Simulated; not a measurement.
# HfTe2 monolayer (1T) under uniaxial strain along a, the zigzag direction, with the width clamped, part 2 of 2

Wanted: the shifts of the zone-centre modes of HfTe2 monolayer (1T) with strain.

DFT PBEsol, scalar-relativistic, plane waves, PAW; PAW set soft_1.

So far. Step 4 (Tight relaxation): The largest force component left is 0.0058 meV/Å, within the tolerances set.

### Step 5. Modes at rest

Phonons follow from the second derivative of the energy, found here by linear response.

The modes at rest are the reference of the series.

Input file input.yaml:

```yaml
crystal:
  lattice:
    - [3.8802843735, 0.0, 0.0]
    - [-1.9401421868, 3.3604248414, 0.0]
    - [0.0, 0.0, 30.424]
  atoms:
    - { symbol: Hf, position: [0.0, 0.0, 0.328687878] }
    - { symbol: Te, position: [0.3333333333, 0.6666666667, 0.3872389962] }
    - { symbol: Te, position: [0.6666666667, 0.3333333333, 0.2701367598] }
  periodic: [true, true, false]
kpoints:
  mp_grid: { grid: [12, 12, 1] }
hamiltonian:
  xc: pbesol
  pseudopotentials: { kind: paw, paw: { folder: soft_1 }, xc_functional: pbe }
scf:
  occupations: { method: methfessel_paxton, width: 0.2 }
output:
  eigenvalues: true
phonons:
  method: dfpt
```

On the command line:

```console
$ dft run input.yaml --threads 4 --pin off --max-ram 16384MiB --backend cpu --events-out ev --progress --plain --runs-dir out
```

Numbers of over 12 decimals in the logs are rounded to 6 here.

The log of the run:

```text
Warning: crystal.symmetry: narrowed to the stabiliser of the run's FFT grids — unitary ops 12 → 6. A phonons.method: dfpt run fills in the rows of the dynamical matrix that it does not solve by its symmetry operations, which is exact only for operations that map its FFT grids onto themselves: filled in by any other, the frequencies could depend on the order in which like atoms are typed, or, by more than the grids' own error, on where the crystal sits among the grids' points. Excluded: 6 operations. The run can therefore solve more perturbations, solve them on more k-points, or both, and cost more. [rest of the remark cut]
[...]
Crystal: 3 atoms, lattice volume = 396.711 Å³
Basis set: ecut = 420 eV, 7853 PW (Γ), exchange–correlation on 54×54×432 points (8 copies of the dense FFT grid, shifted against one another)
Bands: 35, of which v1, the nominal top of the filled ones, is band 29 counted from 1 (28 counted from 0)
Symmetry: 12 space group operations
k-points: 43 of 144 (irreducible under 2 space group operations, time reversal used)
[...]
SCF iter  11: F=-29404.317226 eV  HF=-29404.317226 eV  |F-HF|=6.40e-10  |Δ(HF+E_count)|=   3.09e-9  S|Δr|=    0.00e0  Δρ=3.96e-8  dr2=4.01e-12  ethr=1.00e-12  ⟨swp⟩=21.1  Hψ=14203  notcnv=0
SCF 1 converged in 11 iterations: F = -29404.317226 eV  dr2 = 4.01e-12
[...]
DFPT response loops at Γ: preconditioner auto → none (partly filled bands, converged f_vac=0.756); β = 0.50; Broyden in place of MSR1
SCF converged after 11 iterations
[...]
Free energy (F): -29404.317226 eV
[...]
Internal energy: -29404.316014 eV  (E = F + TS)
E sigma→0 (E₀):  -29404.316923 eV
Entropy (-TS):   -0.001213 eV (-0.404 meV/atom)
Fermi energy:    -4.760967 eV
[...]
--- Band table (eV; the first three rows and the last of 43) ---
  k-point 0: bands = [... 25 lower, -6.7000, -6.2968, -4.2022, -4.2022, -3.8184, -3.7608, -3.7608, -0.8105, ... 2 higher]
  k-point 1: bands = [... 25 lower, -6.6768, -6.0125, -5.0804, -4.6416, -3.8574, -3.3275, -3.3265, -0.9699 (-0.9699°), ... 2 higher]
  k-point 2: bands = [... 25 lower, -6.6341, -6.3379, -5.8052, -5.1533, -4.0691, -2.9715, -2.8458, -1.4307 (-1.4307°), ... 2 higher]
  k-point 42: bands = [... 25 lower, -7.6387, -7.3505, -7.2350, -6.5706, -3.2698, -3.0581, -2.0523, -1.4979, ... 2 higher]
  ° read free of the cell's end (the report's vacuum.weakly_bound_levels)
--- Phonons (Γ-DFPT): 6 representative perturbations + reference, on 43 of 144 k-points (Σ response iterations 27) ---
  ASR residual: 9.548e-5 → 0.000e0 eV/Å²; symmetrization residual: 1.482e-4 eV/Å²
  The last average, over the group as it would stand without the narrowing to the FFT grids, took up to 1.851e-5 eV/Å² of the zone centre's force constants
  ASR residual per site (eV/Å²): 5.46e-6 2.52e-5 9.55e-5
  Γ frequencies (cm⁻¹): 0.00 0.00 0.00 101.05 101.05 102.24 102.24 142.60 182.10
  non-analytic LO–TO correction: not included (Born effective charges unavailable; polar crystals: no LO–TO splitting at Γ)
```

It took 2.3 min on 4 threads of Arm Neoverse V1, shared host; peak memory 2.1 GiB.

This step gave:

- sum-rule residual before enforcement: 9.55e-5 eV/Å²
- point group: -3m
- highest optical mode at the zone centre (no LO-TO term): 182.1 cm⁻¹
- lowest optical zone-centre mode: 101.0 cm⁻¹

Patterns of degenerate modes are one choice out of their space. The modes at Γ (shares of kinetic energy by element, %):

```tsv
mode	frequency (cm⁻¹)	symmetry	Hf %	Te %
1	0.0	acoustic	41	59
2	0.0	acoustic	41	59
3	0.0	acoustic	41	59
4	101.0	Eg	0	100
5	101.0	Eg	0	100
6	102.2	Eu	59	41
7	102.2	Eu	59	41
8	142.6	A1g	0	100
9	182.1	A2u	59	41
```

Displacements in mode 5 (101.0 cm⁻¹), the largest set to 1:
```
Hf1  0.00  0.00  0.00
Te2  0.05 -1.00  0.00
Te3 -0.05  1.00  0.00
```

Displacements in mode 8 (142.6 cm⁻¹), the largest set to 1:
```
Hf1  0.00  0.00  0.00
Te2  0.00  0.00  1.00
Te3  0.00  0.00 -1.00
```

Before it was imposed, the acoustic sum rule was missed by 9.5e-5 eV/Å². Small misses are needed for a sound result but don't prove that mesh and cutoff are converged. The lowest optical mode is real, 101 cm⁻¹.

### Step 6. Relaxation of a member: uniaxial strain of +5 % along a, the zigzag direction, with the width clamped

The cell takes a uniaxial strain of +5 % along a, the zigzag direction, with the width clamped. The cell is held, and the atoms relax in it.

input.yaml, the sections that differ from step 5:

```yaml
crystal:
  lattice:
    - [4.074298592, 0.0, 0.0]
    - [-2.037149296, 3.3604248414, 0.0]
    - [0.0, 0.0, 30.424]
  atoms:
    - { symbol: Hf, position: [0.0, 0.0, 0.328687878] }
    - { symbol: Te, position: [0.3371195047, 0.6742390093, 0.3860276759] }
    - { symbol: Te, position: [0.6628804953, 0.3257609907, 0.2713480801] }
  periodic: [true, true, false]
output:
  forces: true
  stress: true
  eigenvalues: true
relax:
  adjacent_minimum: "off"
  f_tol: 0.001
  max_steps: 60
# kpoints, hamiltonian, scf: as in step 5
# phonons: removed
```

The log of the run:

```text
[...]
--- Relaxed structure (4 steps of the walk, 3 accepted, 0 SCFs on fresh bases) ---
  F+E_penalty+E_count = -29404.27401797 eV   max|allowed force component| = 2.424e-4 eV/Å
  cell:  # Å, volume = 416.5464 Å³
    - [4.074298592, 0.0, 0.0]
    - [-2.037149296, 3.3604248414, 0.0]
    - [0.0, 0.0, 30.424]
  atoms:
    - { symbol: Hf, position: [0.0, 0.0, 0.328688] }
    - { symbol: Te, position: [0.338015, 0.676030, 0.385730] }
    - { symbol: Te, position: [0.661985, 0.323970, 0.271646] }
[key lines of the parts left out:]
SCF converged after 5 iterations
Free energy (F): -29404.274018 eV
Fermi energy:    -4.815734 eV
P = ½ c Tr σ = -1.1977 N/m
```

Wall time 47 s (4 threads); peak memory 1 GiB.

The steps of the relaxation:

```tsv
step	energy less that of the first step (eV)	largest force component (eV/Å)
1	0.0000	0.0775
2	0.0014	0.1374
3	-0.0009	0.0036
4	-0.0009	0.0002
```

Relaxation step 2 was tried and not accepted.

Forces are held to the 4 operations that the run works with; a distortion that breaks them can't arise in this run.

The atoms that moved most (Å):

```tsv
atom	dx	dy	dz	length
Te2	0.000	0.006	-0.009	0.011
Te3	0.000	-0.006	0.009	0.011
```

Final coordinates:

```cif
data_structure
_symmetry_space_group_name_H-M 'P 1'
_symmetry_Int_Tables_number 1
_cell_length_a 4.0743
_cell_length_b 3.9297
_cell_length_c 30.4240
_cell_angle_alpha 90.000
_cell_angle_beta 90.000
_cell_angle_gamma 121.225
_cell_volume 416.55
loop_
_atom_site_label
_atom_site_type_symbol
_atom_site_fract_x
_atom_site_fract_y
_atom_site_fract_z
_atom_site_occupancy
Hf1 Hf 0.00000 0.00000 0.32869 1
Te2 Te 0.33802 0.67603 0.38573 1
Te3 Te 0.66198 0.32397 0.27165 1
```

This step gave:

```
area per atom : 4.564 Å²
```

The largest force component left is 0.24 meV/Å.

### Step 7. Modes of this member: uniaxial strain of +5 % along a, the zigzag direction, with the width clamped

The zone-centre modes follow for uniaxial strain of +5 % along a, the zigzag direction, with the width clamped.

input.yaml, the sections that differ from step 6:

```yaml
crystal:
  lattice:
    - [4.074298592, 0.0, 0.0]
    - [-2.037149296, 3.3604248414, 0.0]
    - [0.0, 0.0, 30.424]
  atoms:
    - { symbol: Hf, position: [0.0, 0.0, 0.328687878] }
    - { symbol: Te, position: [0.338015225, 0.67603045, 0.385729699] }
    - { symbol: Te, position: [0.661984775, 0.32396955, 0.271646057] }
  periodic: [true, true, false]
output:
  eigenvalues: true
phonons:
  method: dfpt
# kpoints, hamiltonian, scf: as in step 6
# relax: removed
```

The log of the run:

```text
[...]
Crystal: 3 atoms, lattice volume = 416.546 Å³
Basis set: ecut = 420 eV, 8205 PW (Γ), exchange–correlation on 60×60×432 points (8 copies of the dense FFT grid, shifted against one another)
Bands: 35, of which v1, the nominal top of the filled ones, is band 29 counted from 1 (28 counted from 0)
Symmetry: 4 space group operations
k-points: 43 of 144 (irreducible under 2 space group operations, time reversal used)
[...]
SCF iter  12: F=-29404.274018 eV  HF=-29404.274018 eV  |F-HF|=4.37e-10  |Δ(HF+E_count)|=  7.35e-10  S|Δr|=    0.00e0  Δρ=2.03e-8  dr2=1.84e-12  ethr=1.00e-12  ⟨swp⟩=20.5  Hψ=11461  notcnv=0
SCF 1 converged in 12 iterations: F = -29404.274018 eV  dr2 = 1.84e-12
[...]
SCF converged after 12 iterations
[...]
Free energy (F): -29404.274018 eV
[...]
Internal energy: -29404.271249 eV  (E = F + TS)
E sigma→0 (E₀):  -29404.273326 eV
Entropy (-TS):   -0.002769 eV (-0.923 meV/atom)
Fermi energy:    -4.815746 eV
[...]
--- Band table (eV; the first three rows and the last of 43) ---
  k-point 0: bands = [... 25 lower, -6.8361, -6.1639, -4.6700, -4.3648, -4.1220, -3.8246, -3.7914, -0.9489 (-0.9492°), ... 2 higher]
  k-point 1: bands = [... 25 lower, -7.1098, -5.9147, -5.1481, -5.0873, -3.8721, -3.7106, -3.4361, -1.0918 (-1.0918°), ... 2 higher]
  k-point 2: bands = [... 25 lower, -7.0692, -6.3364, -5.7043, -5.6098, -4.0762, -3.2225, -3.0931, -1.5289 (-1.5289°), ... 2 higher]
  k-point 42: bands = [... 25 lower, -7.7637, -7.4206, -7.1769, -6.5201, -3.3949, -3.0378, -2.7473, -1.5311, ... 2 higher]
  ° read free of the cell's end (the report's vacuum.weakly_bound_levels)
[...]
ASR residual: 2.733e-4 → 0.000e0 eV/Å²; symmetrization residual: 7.212e-6 eV/Å²
[...]
ASR residual per site (eV/Å²): 2.73e-4 1.95e-4 8.83e-5
  Γ frequencies (cm⁻¹): 0.00 0.00 0.00 91.04 96.68 100.96 101.83 137.32 175.27
[...]
```

It took 3.3 min on 4 threads; peak memory 2.3 GiB; 13 min of CPU time.

Numbers from this step:

| Quantity | Value |
| --- | --- |
| sum-rule residual before enforcement | 2.73e-4 eV/Å² |
| point group | 2/m |
| highest optical mode at the zone centre (no LO-TO term) | 175.3 cm⁻¹ |
| lowest optical zone-centre mode | 91.04 cm⁻¹ |

Patterns of degenerate modes are one choice out of their space. The modes at Γ (shares of kinetic energy by element, %):

```tsv
mode	frequency (cm⁻¹)	symmetry	Hf %	Te %
1	0.0	acoustic	41	59
2	0.0	acoustic	41	59
3	0.0	acoustic	41	59
4	91.0	Bu	59	41
5	96.7	Au	59	41
6	101.0	Bg	0	100
7	101.8	Ag	0	100
8	137.3	Ag	0	100
9	175.3	Bu	59	41
```

Displacements in mode 4 (91.0 cm⁻¹), the largest set to 1:
```
Hf1  0.00  1.00 -0.09
Te2  0.00 -0.70  0.06
Te3  0.00 -0.70  0.06
```

Displacements in mode 9 (175.3 cm⁻¹), the largest set to 1:
```
Hf1  0.00  0.09  1.00
Te2  0.00 -0.06 -0.70
Te3  0.00 -0.06 -0.70
```

The lowest optical mode is real, 91.0 cm⁻¹, and the highest lies at 175.3 cm⁻¹.

Between step 5 and this run (strain 5 %) the value for the highest optical mode at the zone centre (no LO-TO term) moves from 182 cm⁻¹ to 175 cm⁻¹ (-4 %).

### Step 8. Relaxation of a member: uniaxial strain of -3 % along a, the zigzag direction, with the width clamped

The cell takes a uniaxial strain of -3 % along a, the zigzag direction, with the width clamped. The cell is held, and the atoms relax in it.

input.yaml, the sections that differ from step 7:

```yaml
crystal:
  lattice:
    - [3.7638758424, 0.0, 0.0]
    - [-1.8819379212, 3.3604248414, 0.0]
    - [0.0, 0.0, 30.424]
  atoms:
    - { symbol: Hf, position: [0.0, 0.0, 0.328687878] }
    - { symbol: Te, position: [0.3313464876, 0.6626929752, 0.3877928662] }
    - { symbol: Te, position: [0.6686535124, 0.3373070248, 0.2695828898] }
  periodic: [true, true, false]
output:
  forces: true
  stress: true
  eigenvalues: true
relax:
  adjacent_minimum: "off"
  f_tol: 0.001
  max_steps: 60
# kpoints, hamiltonian, scf: as in step 7
# phonons: removed
```

The log of the run:

```text
[...]
Crystal: 3 atoms, lattice volume = 384.810 Å³
Basis set: ecut = 420 eV, 7553 PW (Γ), exchange–correlation on 54×54×432 points (8 copies of the dense FFT grid, shifted against one another)
Bands: 35, of which v1, the nominal top of the filled ones, is band 29 counted from 1 (28 counted from 0)
Symmetry: 4 space group operations
[...]
--- Relaxed structure (5 steps of the walk, 4 accepted, 0 SCFs on fresh bases) ---
  F+E_penalty+E_count = -29404.29682788 eV   max|allowed force component| = 6.010e-5 eV/Å
  cell:  # Å, volume = 384.8095 Å³
    - [3.7638758424, 0.0, 0.0]
    - [-1.8819379212, 3.3604248414, 0.0]
    - [0.0, 0.0, 30.424]
  atoms:
    - { symbol: Hf, position: [0.0, 0.0, 0.328688] }
    - { symbol: Te, position: [0.330331, 0.660663, 0.388087] }
    - { symbol: Te, position: [0.669669, 0.339337, 0.269288] }
[key lines of the parts left out:]
SCF converged after 5 iterations
Free energy (F): -29404.296828 eV
Fermi energy:    -4.750476 eV
P = ½ c Tr σ = 0.9841 N/m
```

The job ended after 49 s (4 threads; peak memory 0.97 GiB).

Relaxation path:

```tsv
step	energy less that of the first step (eV)	largest force component (eV/Å)
1	0.0000	0.0908
2	0.0020	0.1682
3	-0.0010	0.0035
4	-0.0010	0.0028
5	-0.0010	0.0001
```

Relaxation step 2 was tried and not accepted.

Forces are held to the 4 operations that the run works with; a distortion that breaks them can't arise in this run.

The atoms that moved most (Å):

```tsv
atom	dx	dy	dz	length
Te3	0.000	0.007	-0.009	0.011
Te2	0.000	-0.007	0.009	0.011
```

Final coordinates:

```xyz
3
Lattice="3.7639 0.0000 0.0000 -1.8819 3.3604 0.0000 0.0000 0.0000 30.4240" Properties=species:S:1:pos:R:3
Hf    0.0000    0.0000   10.0000
Te    0.0000    2.2201   11.8072
Te    1.8819    1.1403    8.1928
```

This step gave:

```
area per atom : 4.216 Å²
```

The largest force component left is 0.060 meV/Å.

### Step 9. Zone-centre modes of the member: uniaxial strain of -3 % along a, the zigzag direction, with the width clamped

The zone-centre modes follow for uniaxial strain of -3 % along a, the zigzag direction, with the width clamped.

input.yaml, the sections that differ from step 8:

```yaml
crystal:
  lattice:
    - [3.7638758424, 0.0, 0.0]
    - [-1.8819379212, 3.3604248414, 0.0]
    - [0.0, 0.0, 30.424]
  atoms:
    - { symbol: Hf, position: [0.0, 0.0, 0.328687878] }
    - { symbol: Te, position: [0.3303314156, 0.6606628313, 0.3880873609] }
    - { symbol: Te, position: [0.6696685844, 0.3393371687, 0.2692883951] }
  periodic: [true, true, false]
output:
  eigenvalues: true
phonons:
  method: dfpt
# kpoints, hamiltonian, scf: as in step 8
# relax: removed
```

The log of the run:

```text
[...]
Crystal: 3 atoms, lattice volume = 384.810 Å³
Basis set: ecut = 420 eV, 7553 PW (Γ), exchange–correlation on 54×54×432 points (8 copies of the dense FFT grid, shifted against one another)
Bands: 35, of which v1, the nominal top of the filled ones, is band 29 counted from 1 (28 counted from 0)
Symmetry: 4 space group operations
[...]
k-point 42: bands = [... 25 lower, -7.5554, -7.2901, -7.2624, -6.5823, -3.1915, -3.0831, -1.5988, -1.4479, ... 2 higher]
  ° read free of the cell's end (the report's vacuum.weakly_bound_levels)
[...]
ASR residual: 2.315e-4 → 0.000e0 eV/Å²; symmetrization residual: 3.008e-5 eV/Å²
[...]
ASR residual per site (eV/Å²): 2.31e-4 6.05e-5 1.58e-4
  Γ frequencies (cm⁻¹): 0.00 0.00 0.00 99.97 100.32 100.41 104.56 145.11 186.37
[...]
[key lines of the parts left out:]
SCF converged after 12 iterations
Free energy (F): -29404.296828 eV
Fermi energy:    -4.750475 eV
```

Elapsed: 2.9 min, on 4 threads; peak memory 2.1 GiB; 11 min of CPU time.

Numbers from this step:

| Property | Result |
| --- | --- |
| sum-rule residual before enforcement | 2.31e-4 eV/Å² |
| highest optical mode at the zone centre (no LO-TO term) | 186.4 cm⁻¹ |
| lowest optical zone-centre mode | 99.97 cm⁻¹ |

Patterns of degenerate modes are one choice out of their space. The modes at Γ (shares of kinetic energy by element, %):

```tsv
mode	frequency (cm⁻¹)	symmetry	Hf %	Te %
1	0.0	acoustic	41	59
2	0.0	acoustic	41	59
3	0.0	acoustic	41	59
4	100.0	Bg	0	100
5	100.3	Au	59	41
6	100.4	Ag	0	100
7	104.6	Bu	59	41
8	145.1	Ag	0	100
9	186.4	Bu	59	41
```

The lowest optical mode is real, 100.0 cm⁻¹, and the highest lies at 186.4 cm⁻¹.

For the highest optical mode at the zone centre (no LO-TO term), step 5 gave 182 cm⁻¹; this run, with strain -3 %, gives 186 cm⁻¹ (+2 %).

### Step 10. All members side by side

The members are set side by side, also those not shown above.

Energies are extrapolated to zero smearing, and E0 is that at rest; the cell is clamped and the atoms are relaxed; all runs use 12×12×1 k points and Methfessel-Paxton smearing of 0.2 eV. State of the crystal along the series:

```tsv
strain (%)	E - E0 (meV/atom)
-3	6.681
-2	2.816
-1	0.5726
0	0
1	0.7515
2	2.57
3	5.423
4	9.398
5	14.53
```

Optical modes are counted from below at rest and tracked from member to member by their patterns, and modes that stay within 0.3 cm⁻¹ of each other stand once; labels, where given, are those at rest, then, where named, those of the strained cell; the cell is clamped and the atoms are relaxed; all runs use 12×12×1 k points and Methfessel-Paxton smearing of 0.2 eV. Optical modes along the series:

```tsv
strain (%)	optical mode 1 Eg to Bg single part (cm⁻¹)	optical mode 2 Eg to Ag single part (cm⁻¹)	optical mode 3 Eu to Bu single part (cm⁻¹)	optical mode 4 Eu to Au single part (cm⁻¹)	optical mode 5 A1g to Ag (cm⁻¹)	optical mode 6 A2u to Bu (cm⁻¹)
-3	99.97	100.4	104.6	100.3	145.1	186.4
-2	100.5	100.7	102.9	100.5	145.2	185.3
-1	100.9	100.9	102.9	102	144.4	183.7
0	101	101	102.2	102.2	142.6	182.1
1	101.1	101.2	100	101.4	141	180.8
2	101.1	101.4	97.11	100.5	139.9	179.5
3	101.2	101.5	94.63	99.83	139	178.2
4	101.1	101.7	92.84	98.79	138.2	176.7
5	101	101.8	91.04	96.68	137.3	175.3
```

Value and slope at zero strain of a cubic (a lower polynomial where under five rows exist) through the rows within 2 % of rest. Slopes at rest:

```tsv
mode	frequency (cm⁻¹)	shift per percent of strain (cm⁻¹)
optical mode 1 Eg to Bg single part	101.1	0.08
optical mode 2 Eg to Ag single part	101.1	0.16
optical mode 3 Eu to Bu single part	102.1	-1.44
optical mode 4 Eu to Au single part	102.2	-0.4
optical mode 5 A1g to Ag	142.7	-1.83
optical mode 6 A2u to Bu	182.1	-1.47
```

### Step 11. Summary of results

| Item | Value |
| --- | --- |
| members | 9 |
| highest optical mode at the zone centre (no LO-TO term), at rest | 182.1 cm⁻¹ |
| optical mode 3 Eu to Bu single part, shift per percent | -1.44 cm⁻¹ |
| optical mode 4 Eu to Au single part, shift per percent | -0.40 cm⁻¹ |
| optical mode 5 A1g to Ag, shift per percent | -1.83 cm⁻¹ |
| optical mode 6 A2u to Bu, shift per percent | -1.47 cm⁻¹ |

In words: The strain lowers the symmetry: the level at 102.2 cm⁻¹ splits, into 91.0 and 96.7 cm⁻¹ at +5 %. Within 2 % of rest several modes bend away from a straight line, so single slopes hold only near rest. The width is clamped, so the contraction across the strain that a free sheet shows is left out. These are harmonic frequencies at zero temperature: anharmonic shifts, linewidths and thermal expansion are left out. Spin-orbit coupling is left out, which can matter for the heavy elements here. With no gap, or one that is small against the smearing, the frequencies hang on the k mesh and the smearing, most of all near Kohn anomalies. A semilocal functional can close a gap that the real compound would have, so the metallic treatment may be an artefact of the level. The starting cell was built on a prototype and not taken from a measurement. The PAW files were made for PBE; the program adapts parts of them to the functional of the run, but their partial waves stay those of PBE, an approximation that was not tested in this session. Only the zone centre was solved, so an instability at another wavevector cannot show here.

[Logs are printed without paths, hosts, clocks, repeated set-up lines and the standing remarks that a program may print on its own settings, such as how far it seeks lower states.]

[Hosts, paths, dates, database ids (printed as entryN), source tags and the programs' standing remarks are cut or masked in the printed files.]
